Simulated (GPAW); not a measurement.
# Bi chain with one Pt atom in line: current against bias, fitted and tested on a withheld row

System: Bi chain with one Pt atom in line, 8 Bi and 1 Pt in the cell. Cell as run: a = 9.000, b = 9.000, c = 25.553 Å, angles 90.0, 90.0, 90.0°, 9 atoms. From the study “Ballistic transport through a Bi chain with one Pt atom in line, cheap and dear”.

Method: GPAW LCAO, PAW setups; Landauer transmission from Green's functions with principal layers (ASE), zero bias; GPAW LCAO, PAW setups; Landauer transmission from Green's functions with principal layers (ASE), zero bias (GPAW 26.7.0). Settings shared by all rows: DZP basis, PBE, grid spacing 0.2 Å, smearing width 0.1 eV, energies (-3, 3, 0.075) eV, broadening 0.0001 eV, 1×1×3 SCF mesh, 19 k-points along the leads, period 5.8 Å, temperature 300 K. The geometry was built from estimated bond lengths and not relaxed, so the numbers describe this model structure. The run had no spin polarisation, so a magnetic state, which chains and small molecules with open shells often have, wasn't tested. Spin-orbit coupling is left out, which matters for the heavy atoms here. The currents use the zero-bias T(E) throughout, which holds only while the bias is small against the distance to the nearest feature.

Current through one cell, from the zero-bias transmission. not self-consistent under bias; the bias window is split evenly.

Results; the value marked ? is withheld:

```
bias (V)  current (μA)
     0.1          19.2
     0.2          38.3
     0.5             ?
       1         186.8
     1.5         268.5
       2         356.8
```

Q: Choose a law, fit it, and give the withheld current (bias = 0.5 V).

**Law.** With a transmission fixed at zero bias and a window split evenly, the current is odd in the bias: the first term is the conductance and the next ones follow the change of the transmission across the window. In symbols, I = c1 V + c3 V³ + c5 V⁵, with current in μA.

**Fit.** Least squares on 5 rows gives c1 = 196.03, c3 = -11.467 and c5 = 1.7636.

```
bias (V)  computed     fit  computed − fit
     0.1      19.2   19.59           -0.39
     0.2      38.3   39.11           -0.81
       1     186.8  186.33            0.47
     1.5     268.5  268.74           -0.24
       2     356.8  356.76            0.04
```

In this fit the linear term is a conductance of 2.53 G₀ (G₀ = 77.48 μS).

**Prediction.** At bias = 0.5 V the law predicts 96.64 μA. The computed value is 95.3 μA, 1.34 below the prediction (1.4 % of it). The row lies between fitted rows, so this is an interpolation. The miss is 2.9 times the rms residual of the fit, 0.47.

The run (GPAW, transmission, PBE, LCAO, Bi8Pt, 9 atoms, k-mesh 1×1×3, basis dzp, transverse mesh 1×1) took 27 s on 1 thread of Arm Neoverse V2, shared host.

[Logs are printed without paths, hosts, clocks, repeated set-up lines and the standing remarks that a program may print on its own settings, such as how far it seeks lower states.]

[Hosts, paths, dates, database ids (printed as entryN), source tags and the programs' standing remarks are cut or masked in the printed files.]
